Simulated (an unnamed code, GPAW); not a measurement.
# Geometry or basis: what sets the conductance of pentane-1,5-dithiol between two Al chains, part 4 of 4

Aim: the conductance of pentane-1,5-dithiol between two Al chains after relaxation, and whether geometry, basis or functional moves it most.

GPAW 26.7.0 and the unnamed code; unnamed-code plane waves; relaxation of the junction with the lead ends held; PAW set soft_1 (the session's first sound run).

So far, transmission at the Fermi level (one spin): step 3 (plane waves, PBE) 3.0e-5; step 5 (single-zeta polarised basis, PBE, GPAW) 4.1e-5; step 6 (minimal basis, PBE, GPAW) 4.1e-5; step 7 (revPBE in the dzp basis: xc = "revPBE") 2.9e-5; step 8 (without the relaxation: geometry = "as built", PBE, GPAW) 0.0848. Also open channels of the lead at the Fermi level (one spin): 2 in steps 3, 4, 5 and 7.

## (11) SCF mesh 1×1×1

The SCF mesh sets the Fermi level of the repeated cell.

This step: GPAW LCAO, PAW setups; Landauer transmission from Green's functions with principal layers (ASE), zero bias (GPAW 26.7.0).

File run.py:

```python
import json
import numpy as np
from ase import Atoms
from ase.transport.calculators import TransportCalculator
from gpaw import GPAW, FermiDirac
from gpaw.lcao.tools import get_lcao_hamiltonian
from scipy.linalg import eigh

# The junction with lead layers at both ends, along the third cell vector
device = Atoms(
    ['Al', 'Al', 'Al', 'Al', 'Al', 'Al', 'Al', 'S', 'H', 'H', 'C', 'C', 'H', 'H', 'H', 'C', 'H', 'H', 'H', 'C', 'C', 'H', 'H', 'S', 'Al', 'Al', 'Al', 'Al', 'Al', 'Al', 'Al'],
    positions=[
        [5.92095, 6.08265, 1.20000],
        [5.92095, 6.08265, 3.60000],
        [5.92095, 6.08265, 6.00000],
        [5.92095, 6.08265, 8.40000],
        [5.92095, 6.08265, 10.80000],
        [6.08916, 7.90782, 12.52952],
        [5.90972, 5.83474, 13.96819],
        [5.77968, 4.45398, 15.73295],
        [5.15822, 6.31751, 17.19649],
        [6.91635, 6.03452, 17.21284],
        [5.93511, 5.54353, 17.24166],
        [5.78909, 4.70415, 18.51936],
        [4.81028, 4.19962, 18.50935],
        [6.54895, 3.90709, 18.51486],
        [5.16589, 6.33950, 19.80748],
        [5.92743, 5.54171, 19.80728],
        [6.90611, 6.05057, 19.80717],
        [6.54963, 3.90708, 21.09927],
        [4.81091, 4.19906, 21.10519],
        [5.78955, 4.70389, 21.09507],
        [5.93561, 5.54298, 22.37303],
        [6.91665, 6.03449, 22.40149],
        [5.15836, 6.31669, 22.41858],
        [5.78152, 4.45297, 23.88115],
        [5.90836, 5.83834, 25.64260],
        [6.08037, 7.90890, 27.08546],
        [5.92095, 6.08265, 28.81464],
        [5.92095, 6.08265, 31.21464],
        [5.92095, 6.08265, 33.61464],
        [5.92095, 6.08265, 36.01464],
        [5.92095, 6.08265, 38.41464]],
    cell=[[11.8419, 0.0, 0.0], [0.0, 12.16529, 0.0], [0.0, 0.0, 39.61464]],
    pbc=True)

# One principal layer of the lead: the first 4 atoms of the device
lead = Atoms(
    ['Al', 'Al', 'Al', 'Al'],
    positions=[
        [5.92095, 6.08265, 1.20000],
        [5.92095, 6.08265, 3.60000],
        [5.92095, 6.08265, 6.00000],
        [5.92095, 6.08265, 8.40000]],
    cell=[[11.8419, 0.0, 0.0], [0.0, 12.16529, 0.0], [0.0, 0.0, 9.6]],
    pbc=True)

settings = dict(mode='lcao', basis='dzp', xc='PBE', h=0.2,
                occupations=FermiDirac(0.1), maxiter=250,
                mixer=dict(beta=0.1, nmaxold=8, weight=100.0),
                convergence=dict(density=0.0001))
energies = np.arange(-2, 2 + 1e-9, 0.025)
eta = 0.0001
n1, n2 = 1, 1
# k and -k transmit alike, so half of the mesh across the current serves
mesh = [(i, j) for i in range(n1) for j in range(n2) if (i, j) <= (-i % n1, -j % n2)]
weights = np.array([1 if (i, j) == (-i % n1, -j % n2) else 2 for i, j in mesh]) / (n1 * n2)

# [... helper functions left out ...]
fermi_lead = ground_state(lead, (1, 1, 12), 'lead.txt')
fermi_device = ground_state(device, (1, 1, 1), 'device.txt')
# [... loop over the mesh left out, but for ...]
        # Shift the lead onto the potential of the device's first layer
        shift = ((H[:, 0, 0] - H0[:, 0, 0]) / S0[0, 0]).real.mean()
# [...]
kT = 8.617333e-5 * 300
bias = [0.1, 0.2, 0.5, 1.0, 1.5, 2.0]
# [... integrals and printing left out ...]
```

Command:

```
$ OMP_NUM_THREADS=1 OPENBLAS_NUM_THREADS=1 python run.py
```

Log:

```text
basis functions: device 323, principal layer 52
Fermi level: lead -3.5888 eV, device -3.3444 eV; lead shifted by 0.0113 eV
largest coupling past the next layer 1.83e-15 eV, largest misfit of the first layer 0.050 eV
  E-E_F (eV)   T (one spin)  channels
    -2.000    2.2746e-07    1.0000
    -1.975    1.0059e-04    1.0000
    -1.950    3.8991e-07    1.0000
    -1.925    1.6123e-07    1.0000
    -1.900    9.4540e-08    1.0000
    -1.875    4.1103e-08    1.0000
    -1.850    3.6368e-09    1.0000
    -1.825    1.8998e-08    1.0000
    -1.800    1.7028e-07    1.0000
    -1.775    6.2956e-07    1.0000
    -1.750    1.7535e-06    1.0000
    -1.725    4.3024e-06    1.0000
    -1.700    9.9759e-06    1.0000
    -1.675    2.2840e-05    1.0000
    -1.650    5.3573e-05    1.0000
    -1.625    1.3409e-04    1.0000
[...]
1.825    2.2085e-02    3.0000
     1.850    1.9708e-02    3.0000
     1.875    1.7727e-02    3.0000
     1.900    1.6061e-02    3.0000
     1.925    1.4649e-02    3.0000
     1.950    1.3443e-02    3.0000
     1.975    1.2406e-02    3.0000
     2.000    1.1508e-02    3.0000
conductance at 300 K: 3.0838e-05 G0 a cell; thermopower 3.953 uV/K
current from the zero-bias T(E) at 0.1 V: 0.00023772 uA
current from the zero-bias T(E) at 0.2 V: 0.00046827 uA
current from the zero-bias T(E) at 0.5 V: 0.0010543 uA
current from the zero-bias T(E) at 1.0 V: 0.0014411 uA
current from the zero-bias T(E) at 1.5 V: 0.0015039 uA
current from the zero-bias T(E) at 2.0 V: 0.0017827 uA
```

The setting was moved on purpose (scf_mesh = [1, 1, 1]), yet the results that both runs give agree within 1 %.

Side by side:

```tsv
quantity	this run	sound run	difference
conductance (G₀)	3.084e-5	3.080e-5	3.7e-8
thermopower (μV/K)	3.9533	3.9523	0.00102
largest misfit of the first principal layer (eV)	0.050008	0.050000	8.1e-6
shift that aligns the lead (eV)	0.011325	0.011320	5.6e-6
transmission at the Fermi level (one spin)	3.128e-5	3.124e-5	3.8e-8
```

## (12) Summary of results

* conductance: 3.1e-5 G₀
* transmission at the Fermi level, mean of the spins: 3.1e-5
* thermopower: 3.95 μV/K
* open channels of the lead there: 2

What this shows: In the dzp basis the junction conducts 3.1e-5 G₀ at 300 K, with T = 3.1e-5 a spin at the Fermi level; no smaller basis tried comes within 10 % of that conductance. Relaxation moved atoms by up to 3.7 Å and took the conductance from 0.122 to 3.1e-5 G₀, as a ratio a larger change than the step from dzp to the minimal basis. Plane waves (PBE) give T = 3.0e-5 there. The junction is in the tunnelling regime at the Fermi level. Measured against the first run (pw-pbe), the nearest curve is that of dzp-revPBE (r.m.s. 0.044) and the farthest that of asbuilt (0.19). Wall time: 12822 s (pw-pbe), on a shared host; the plane-wave run used 4 threads. Moves of this size go well beyond a change of bond lengths: the free chain atoms or the scatterer took up a new arrangement, and the name in the title describes the start. The leads kept an estimated spacing and the cell its length, so the junction may be under some tension or compression. Semilocal functionals put molecular levels too near the Fermi level, so such conductances usually come out too high, and chain electrodes have a sharper density of states than real ones. An evenly spaced straight chain is an idealisation: free chains tend to dimerise, zigzag or, where a band edge lies near the Fermi level, turn magnetic. The currents use the zero-bias T(E) throughout, which holds only while the bias is small against the distance to the nearest feature.

[Logs are printed without paths, hosts, clocks, repeated set-up lines and the standing remarks that a program may print on its own settings, such as how far it seeks lower states.]

[Hosts, paths, dates, database ids (printed as entryN), source tags and the programs' standing remarks are cut or masked in the printed files.]
